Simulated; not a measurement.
# Simulated STM of Mo(110)-(2x2)-Cu, hollow site, part 2 of 2

Wanted: filled- and empty-state images of Mo(110)-(2x2)-Cu, hollow site.

Plane-wave DFT, PBE, built-in PAW (the session's first sound run).

So far, work function, upper face (eV): step 2 (relaxation) 4.06.

## Step 3: Band densities for the images (continued)

Band density in the ca plane at fractional y = 0.500, with atoms of Mo and Cu within 0.2 Å of it.

Ten steps, logarithmic in the rise over the least value, from '0' (0.0 Å⁻³) to '9' (1.2 Å⁻³), each cell a mean:
```
66664211222455553223333211000000000000000000
56643212222234433223443211000000000000000000
44432222221223322223443221100000000000000000
44322222221122222223433221110000000000000000
44432222221223322223332112221000000000000000
56643211222234443223321244431100000000000000
66664211222355553222221488632100000000000000
66664211222455554322211599742100000000000000
66653211222345543223321366532100000000000000
55532222222234432223332123321000000000000000
44322222221122222223432212211000000000000000
44322222221123322223443221110000000000000000
55532222222234432223443211100000000000000000
66653211222345543223333211000000000000000000
66664211222455554223333211000000000000000000
```
Columns run along c (16.0 Å, from fractional 0.31 to 0.92 of the cell), rows up along a (5.5 Å). Atoms in or near the plane, at fractional coordinates: Mo at (0.32, 0.00), Mo at (0.32, 0.50), Mo at (0.50, 0.00), Mo at (0.50, 0.50), Cu at (0.65, 0.50).

By hand: a state at energy E under a flat barrier decays with κ = 0.512 √(barrier in eV) Å⁻¹. For the window at +0.05 V the mean barrier is 4.07 − (+0.03) = 4.05 eV, so κ = 1.03 Å⁻¹ for states at the zone centre; the fit gives 1.12 Å⁻¹. It is larger, as for states with momentum along the surface, which decay faster.

Over the biases and setpoints the corrugation runs from 0.43 to 1.1 Å.

## Step 4: Another functional: hamiltonian.xc = "r2scan"

This step: plane-wave DFT, r2SCAN, built-in PAW; Tersoff-Hamann images, but for the change named below.

The geometry is kept and the functional is r2SCAN; other changes against the main runs: but for the change named below files and cutoff 420 → 500.

input.yaml reads:

```yaml
crystal:
  lattice:
    - [5.4559600438, 0.0, 0.0]
    - [1.8186533479, 5.1439284598, 0.0]
    - [0.0, 0.0, 26.1746883198]
  atoms:
    - { symbol: Mo, position: [0.0, 0.0, 0.3247412117] }
    - { symbol: Mo, position: [0.0, 0.5, 0.3247412117] }
    - { symbol: Mo, position: [0.5, 0.0, 0.3247412117] }
    - { symbol: Mo, position: [0.5, 0.5, 0.3247412117] }
    - { symbol: Mo, position: [0.25, 0.25, 0.40983817] }
    - { symbol: Mo, position: [0.25, 0.75, 0.40983817] }
    - { symbol: Mo, position: [0.75, 0.25, 0.40983817] }
    - { symbol: Mo, position: [0.75, 0.75, 0.40983817] }
    - { symbol: Mo, position: [4.6021e-06, 4.6021e-06, 0.4942773534] }
    - { symbol: Mo, position: [1.28997e-05, 0.4999963953, 0.4958237713] }
    - { symbol: Mo, position: [0.4999963953, 1.28997e-05, 0.4958237713] }
    - { symbol: Mo, position: [0.4999980871, 0.4999980871, 0.4960072645] }
    - { symbol: Mo, position: [0.2514953287, 0.2514953287, 0.5799247522] }
    - { symbol: Mo, position: [0.241424082, 0.7586541313, 0.5775300796] }
    - { symbol: Mo, position: [0.7586541313, 0.241424082, 0.5775300796] }
    - { symbol: Mo, position: [0.7485421614, 0.7485421614, 0.5799123594] }
    - { symbol: Cu, position: [0.500141081, 0.500141081, 0.6514898257] }
kpoints:
  mp_grid: { grid: [12, 12, 1] }
hamiltonian:
  xc: r2scan
scf:
  occupations: { method: fermi_dirac, width: 0.05 }
  convergence: { dr2_threshold: 1.0e-09 }
  n_extra_bands: 33
efield:
  axis: 3
  dipole_correction: true
  ramp_position: 0.97
  ramp_width: 0.06
output:
  band_densities: [{ e_range: [-0.4, 0] }, { e_range: [0, 0.4] }]
  write_potential: true
  write_density: true
  volumetric_format: npy
```

Launch:

```console
> dft run input.yaml --threads 4 --pin off --max-ram 12288MiB --backend cpu --events-out ev --progress --plain --runs-dir out
```

It took 8.6 min on 4 threads of Arm Neoverse V1, shared host; peak memory 8.4 GiB; 34 min of CPU time.

Numbers from this step:

```
energy at zero smearing        : -86101.6114 eV
work function, upper face      : 4.033 eV
work function, lower face      : 4.697 eV
dipole along the normal        : 0.1029 e·Å
decay constant at -0.4 V       : 1.167 Å⁻¹
decay constant at +0.4 V       : 1.124 Å⁻¹
step between the vacuum levels : -0.6637 eV
```

Tip height over the top atom over a1 and a2. Constant current at the density 3.792e-05 e/Å^3, sample bias -0.4 V.

Ten even steps from '0' (2.64 Å) to '9' (3.36 Å):
```
00111222222211100000
01122333333221100000
01233444544332100000
11234556665543210000
12345667777654321000
12345677888766532111
12346778898877643211
12346788999987654321
12346789999998765322
12345788999998875432
12235678999999876432
11234567899998876532
11123467788988776432
11112356678887765432
10001234567777665432
10000123455666554321
00000012334444443321
00000011223333332211
00000011122222221110
00001111111111111000
```
Columns: a1 from 0 to 0.95; rows upwards: a2 from 0 to 0.95.

Tip height over the top atom over a1 and a2. Constant current at the density 4.319e-05 e/Å^3, sample bias +0.4 V.

Ten even steps from '_' (2.52 Å) to '@' (3.37 Å):
```
______..::::--------------::::....______
____..::----============----::....______
__..::--====++++++++++++==----::..______
..::--====++************++====--::......
..::--==++**############**++++==--::....
::--==++**####%%%%%%%%%%##****++==--::::
::--==++**##%%%%@@@@@@%%%%##**++==----::
----==++**##%%@@@@@@@@@@@@%%##**++==----
----==++**##%%@@@@@@@@@@@@%%%%##**++==--
----==++**##%%@@@@@@@@@@@@@@%%##**++==--
----==++**##%%%%@@@@@@@@@@@@%%##**++==--
------==++**##%%@@@@@@@@@@@@%%##**++==--
::::::--==++**##%%%%@@@@@@%%%%##**++==--
::::::--==++****##%%%%%%%%%%####**++==--
......::--==++++**############**++==--::
........::--====++************++====--::
________..::----==++++++++++++====--::..
________....::::--============----::..__
________....::::--------------::::..____
________....::::----------::::....______
```
Columns: a1 from 0 to 0.95; rows upwards: a2 from 0 to 0.95.

The work function comes to 4.03 eV, -0.04 eV from the first level.

## Step 5: Another functional: hamiltonian.xc = "rpbe"

This step: plane-wave DFT, RPBE, built-in PAW; Tersoff-Hamann images, but for the change named below.

The geometry is kept and the functional is RPBE; other changes against the main runs: but for the change named below files.

Changes to input.yaml since step 4:

```diff
@@ -26,3 +26,3 @@
 hamiltonian:
-  xc: r2scan
+  xc: rpbe
 scf:
```

Run time: 4.8 min. Hardware: 4 threads; peak memory 6 GiB; 19 min of CPU time.

Numbers from this step:

- energy at zero smearing: -86029.3196 eV
- work function, upper face: 3.918 eV
- work function, lower face: 4.501 eV
- dipole along the normal: 0.09047 e·Å
- decay constant at -0.4 V: 1.129 Å⁻¹
- decay constant at +0.4 V: 1.075 Å⁻¹
- step between the vacuum levels: -0.5833 eV

Tip height over the top atom over a1 and a2. Constant current at the density 4.790e-05 e/Å^3, sample bias -0.4 V.

Values in Å, 12 rows by 16 columns, each cell a mean:
```
2.61 2.66 2.71 2.76 2.80 2.83 2.83 2.83 2.80 2.76 2.71 2.67 2.62 2.59 2.58 2.58
2.65 2.73 2.80 2.88 2.94 2.98 3.00 2.99 2.95 2.89 2.82 2.74 2.65 2.59 2.57 2.59
2.69 2.78 2.89 2.98 3.07 3.12 3.14 3.15 3.11 3.06 2.98 2.88 2.76 2.66 2.61 2.62
2.73 2.83 2.94 3.05 3.16 3.23 3.27 3.28 3.26 3.22 3.15 3.05 2.92 2.80 2.71 2.67
2.74 2.83 2.95 3.07 3.19 3.27 3.33 3.35 3.35 3.31 3.25 3.17 3.04 2.92 2.80 2.73
2.75 2.81 2.92 3.05 3.18 3.27 3.34 3.38 3.39 3.37 3.32 3.24 3.13 3.00 2.88 2.78
2.73 2.76 2.85 2.97 3.12 3.22 3.30 3.35 3.37 3.36 3.33 3.27 3.17 3.05 2.93 2.81
2.71 2.70 2.76 2.86 3.01 3.12 3.20 3.27 3.31 3.31 3.29 3.24 3.15 3.05 2.93 2.81
2.68 2.64 2.66 2.74 2.86 2.98 3.07 3.15 3.20 3.21 3.20 3.17 3.09 3.00 2.90 2.79
2.64 2.59 2.58 2.62 2.71 2.80 2.89 2.96 3.03 3.05 3.05 3.03 2.98 2.91 2.82 2.73
2.61 2.58 2.57 2.59 2.63 2.69 2.75 2.81 2.86 2.89 2.89 2.88 2.84 2.79 2.73 2.67
2.60 2.60 2.61 2.64 2.67 2.69 2.72 2.74 2.75 2.76 2.75 2.74 2.71 2.68 2.65 2.62
```
Columns: a1 from 0 to 0.95; rows upwards: a2 from 0 to 0.95.

Tip height over the top atom over a1 and a2. Constant current at the density 5.956e-05 e/Å^3, sample bias +0.4 V.

Ten even steps from '_' (2.45 Å) to '@' (3.41 Å):
```
____....::::------------::::::..________
__....::----==========----::::..________
__..::--====++++++++++++==--::::..______
..::--==++++************++==----::..____
..::--==++**############**++++==--::....
::--==++**####%%%%%%%%%%##****++--::::::
::--==++**##%%%%@@@@@@%%%%##**++==--::::
::--==++**##%%@@@@@@@@@@@@%%##**++==--::
----==++**##%%@@@@@@@@@@@@%%%%##**++----
----==++**##%%@@@@@@@@@@@@@@%%##**++==--
------++**##%%%%@@@@@@@@@@@@%%##**++==--
::::--==++**##%%@@@@@@@@@@@@%%##**++==--
::::::--==++**##%%%%@@@@@@%%%%##**++==--
::::::::--++****##%%%%%%%%%%####**++==--
......::--==++++**############**++==--::
..____..::----==++************++++==--::
________..::::--==++++++++++++====--::..
__________..::::----==========----::....
__________..::::::------------::::....__
________....::::::------::::::....______
```
Columns: a1 from 0 to 0.95; rows upwards: a2 from 0 to 0.95.

The work function comes to 3.92 eV, -0.16 eV from the first level.

## Step 6: A changed input

This step: plane-wave DFT, PBE, built-in PAW; Tersoff-Hamann images.

A run with a changed input: it repeats the earlier run that gave the images with kpoints.mp_grid.grid from [12, 12, 1] to [3, 3, 1]; its output block differs too.

Changes to input.yaml since step 5:

```diff
@@ -24,5 +24,5 @@
 kpoints:
-  mp_grid: { grid: [12, 12, 1] }
+  mp_grid: { grid: [3, 3, 1] }
 hamiltonian:
-  xc: rpbe
+  xc: pbe
 scf:
```

Elapsed: 30 s, on 4 threads; peak memory 2.1 GiB; 1.7 min of CPU time.

| quantity | this run | earlier run | difference |
| --- | --- | --- | --- |
| work function, upper face (eV) | 4.197 | 4.074 | 0.12 |
| work function, lower face (eV) | 4.840 | 4.652 | 0.19 |
| dipole along the normal (e·Å) | 0.09970 | 0.08962 | 0.010 |
| decay constant at -0.4 V (Å⁻¹) | 1.145 | 1.153 | -0.0084 |
| corrugation at -0.4 V, setpoint from 3 Å (Å) | 0.7902 | 0.8115 | -0.021 |
| decay constant at +0.4 V (Å⁻¹) | 1.192 | 1.106 | 0.086 |
| corrugation at +0.4 V, setpoint from 3 Å (Å) | 1.125 | 0.9276 | 0.20 |

What moves beyond 0.01 in its unit (for the dipole 0.5 % and 5e-5 e·Å, for corrugations under 0.1 Å a tenth of their size): dipole along the normal (+0.0101 e·Å), corrugation at +0.4 V, setpoint from 3 Å (+0.197 Å), work function, lower face (+0.188 eV), work function, upper face (+0.123 eV) and decay constant at +0.4 V (+0.0857 Å⁻¹), among others.

The change shows in the results, which are not taken further.

## Step 7: The same run with other settings

Another changed input: it repeats the earlier run that gave the images with crystal.symmetry to detect: false and basis.ecutwfc to 40.4 Ry; its output block differs too.

Changes to input.yaml since step 6:

```diff
@@ -23,4 +23,5 @@
     - { symbol: Cu, position: [0.500141081, 0.500141081, 0.6514898257] }
+  symmetry: { detect: false }
 kpoints:
-  mp_grid: { grid: [3, 3, 1] }
+  mp_grid: { grid: [12, 12, 1] }
 hamiltonian:
@@ -41 +42,3 @@
   volumetric_format: npy
+basis:
+  ecutwfc: "40.4 Ry"
```

Run time: 12 min. Hardware: 4 threads; peak memory 12 GiB.

This step gave:

* energy at zero smearing: -85911.3289 eV
* work function, upper face: 4.074 eV
* work function, lower face: 4.652 eV
* dipole along the normal: 0.08967 e·Å
* decay constant at -0.4 V: 1.153 Å⁻¹
* decay constant at +0.4 V: 1.107 Å⁻¹
* step between the vacuum levels: -0.5781 eV

Tip height over the top atom over a1 and a2. Constant current at the density 4.253e-05 e/Å^3, sample bias -0.4 V.

Ten even steps from '0' (2.58 Å) to '9' (3.38 Å):
```
00011112222221111100000
00112223333222110000000
01122334444332211000000
01233445555443321100000
11234556666655432100000
12344566777766543211001
12345677788877654321101
12345678888888765432111
12345678899998876543211
22345678999999887653221
22345678999999987654322
22345678999999988764322
22234577899999988765432
11234567889999988765432
11123456788999887765432
11112345677888887665432
10011234567777777654321
10000123455666666554321
10000012344555555443221
00000011233444444433211
00000001122333333322110
00000001112222222211100
00001111112222111110000
```
Columns: a1 from 0 to 0.978; rows upwards: a2 from 0 to 0.978.

Tip height over the top atom over a1 and a2. Constant current at the density 5.173e-05 e/Å^3, sample bias +0.4 V.

Values in Å, 12 rows by 16 columns, each cell a mean:
```
2.49 2.53 2.60 2.67 2.73 2.77 2.79 2.79 2.78 2.74 2.70 2.65 2.59 2.53 2.49 2.48
2.55 2.63 2.73 2.81 2.89 2.93 2.95 2.94 2.91 2.85 2.78 2.69 2.61 2.54 2.50 2.51
2.63 2.73 2.85 2.95 3.03 3.09 3.12 3.12 3.09 3.03 2.95 2.84 2.72 2.63 2.57 2.58
2.70 2.80 2.93 3.05 3.14 3.21 3.25 3.26 3.24 3.18 3.11 3.00 2.87 2.76 2.67 2.66
2.75 2.83 2.97 3.09 3.20 3.28 3.33 3.35 3.34 3.30 3.23 3.13 3.01 2.88 2.76 2.72
2.76 2.83 2.96 3.09 3.20 3.30 3.35 3.39 3.39 3.36 3.30 3.21 3.10 2.97 2.84 2.76
2.75 2.79 2.90 3.03 3.16 3.26 3.33 3.37 3.39 3.37 3.32 3.24 3.14 3.02 2.88 2.78
2.71 2.72 2.81 2.93 3.06 3.17 3.25 3.31 3.33 3.32 3.29 3.22 3.13 3.01 2.87 2.77
2.66 2.63 2.69 2.79 2.92 3.03 3.12 3.19 3.22 3.23 3.20 3.15 3.06 2.96 2.83 2.72
2.58 2.55 2.58 2.65 2.75 2.86 2.95 3.03 3.07 3.08 3.07 3.02 2.95 2.86 2.74 2.65
2.51 2.49 2.51 2.56 2.64 2.72 2.79 2.85 2.89 2.91 2.90 2.86 2.80 2.73 2.63 2.56
2.48 2.49 2.53 2.58 2.64 2.69 2.73 2.76 2.77 2.76 2.75 2.71 2.66 2.60 2.53 2.49
```
Columns: a1 from 0 to 0.978; rows upwards: a2 from 0 to 0.978.

| quantity | this run | earlier run | difference |
| --- | --- | --- | --- |
| work function, upper face (eV) | 4.074 | 4.074 | -3.8e-4 |
| work function, lower face (eV) | 4.652 | 4.652 | -1.1e-4 |
| dipole along the normal (e·Å) | 0.08967 | 0.08962 | 4.2e-5 |
| decay constant at -0.4 V (Å⁻¹) | 1.153 | 1.153 | 1.2e-4 |
| corrugation at -0.4 V, setpoint from 3 Å (Å) | 0.8104 | 0.8115 | -0.0012 |
| decay constant at +0.4 V (Å⁻¹) | 1.107 | 1.106 | 1.1e-4 |
| corrugation at +0.4 V, setpoint from 3 Å (Å) | 0.9258 | 0.9276 | -0.0018 |

Nothing in the table moves by 0.01 in its unit (for the dipole 0.5 % and 5e-5 e·Å).

## Step 8: Summary of results

| Quantity | Value |
| --- | --- |
| work function | 4.07 eV |
| filled states, sample bias -0.05 V, setpoint the mean density at 3 Å | corrugation 0.73 Å, highest over Cu |
| filled states, sample bias -0.05 V, setpoint the mean density at 4.5 Å | corrugation 0.43 Å, highest over Cu |
| filled states, sample bias -0.4 V, setpoint the mean density at 3 Å | corrugation 0.81 Å, highest over Cu |
| filled states, sample bias -0.4 V, setpoint the mean density at 4.5 Å | corrugation 0.50 Å, highest over Cu |
| filled states, sample bias -1.2 V, setpoint the mean density at 3 Å | corrugation 0.79 Å, highest over Cu |
| filled states, sample bias -1.2 V, setpoint the mean density at 4.5 Å | corrugation 0.47 Å, highest over Cu |
| empty states, sample bias +0.05 V, setpoint the mean density at 3 Å | corrugation 1.1 Å, highest over Cu |
| empty states, sample bias +0.05 V, setpoint the mean density at 4.5 Å | corrugation 0.69 Å, highest over Cu |
| empty states, sample bias +0.4 V, setpoint the mean density at 3 Å | corrugation 0.93 Å, highest over Cu |
| empty states, sample bias +0.4 V, setpoint the mean density at 4.5 Å | corrugation 0.59 Å, highest over Cu |
| empty states, sample bias +1.2 V, setpoint the mean density at 3 Å | corrugation 1.0 Å, highest over Cu |
| empty states, sample bias +1.2 V, setpoint the mean density at 4.5 Å | corrugation 0.63 Å, highest over Cu |

**Reading.** The bright spots lie over Cu in the filled states and over Cu in the empty states, with corrugations from 0.43 to 1.1 Å. Between 3 and 5 Å the density falls as exp(−2κz) with κ from 1.02 to 1.16 Å⁻¹, so the current drops by a factor of 7.7 to 10 per ångström. Windows of 0.1 eV or less hold few states of the mesh, so their images are sensitive to sampling. The Tersoff-Hamann model takes an s-wave tip and leaves out forces between tip and sample. The in-plane cell was held at the value typed in, not relaxed. Spin-orbit coupling is left out, which matters for the bands of elements this heavy.

[Logs are printed without paths, hosts, clocks, repeated set-up lines and the standing remarks that a program may print on its own settings, such as how far it seeks lower states.]

[Hosts, paths, dates, database ids (printed as entryN), source tags and the programs' standing remarks are cut or masked in the printed files.]
